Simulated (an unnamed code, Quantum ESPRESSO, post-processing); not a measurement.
Records of electronic-structure calculations.

**Na chain with one B atom in line: ballistic transmission**

The cell holds 13 atoms: 12 Na and 1 B. Cell: a = 7.500 Å, b = 7.500 Å, c = 40.950 Å, α = 90.0°, β = 90.0°, γ = 90.0°. Regions: left lead, 6 atoms (6 Na); channel, 1 atom (1 B); right lead, 6 atoms (6 Na). Vacuum lies along a and b. The structure is stacked along c, and the current runs across the ab planes.

* method: plane-wave DFT, PBE, GBRV ultrasoft pseudopotentials (and 2 further levels or steps)
* program: Quantum ESPRESSO 7.5, the unnamed code and post-processing
* settings of one run: cutoff 34 Ry, smearing, Marzari-Vanderbilt smearing, smearing width 0.01 Ry, SCF threshold 1.00e-7 Ry, gbrv-pbe-1.5 potentials, 1×1×3 k-mesh, mpi ranks 4, pools 1, omp threads 1
* notes: The geometry is as built, not relaxed, and the leads are short.
* conductance by pwcond, in doubt: 0 G₀
* conductance by the unnamed code: 0.710 G₀

pwcond (PBE, GBRV ultrasoft) gives 0 G₀ and the unnamed code (PAW) 0.710 G₀ a cell at the Fermi level; the pwcond value is in doubt, since its lead, cut out of the junction cell, has no channel at the Fermi level while the second code's lead has. No independent third code was run.

Wall times in the study that this comes from, which may hold more runs than are used here (PBE, Na12B, 13 atoms), on shared hosts:

| program | run | k-mesh | cutoff | hardware | wall time |
| --- | --- | --- | --- | --- | --- |
| unnamed code | SCF and transmission | 1×1×4 | 420 eV | 4 threads of Arm Neoverse V2 | 27 s |

Each time is that of one step. Some steps read the files of earlier runs, which need not all be listed here.

[Hosts, paths, dates, database ids (printed as entryN), source tags and the programs' standing remarks are cut or masked in the printed files.]

[Maps of the electrostatic potential energy from the unnamed code leave out the sawtooth potential of an applied field or a dipole correction, so their vacuum need not be flat; planar profiles and work functions include it.]
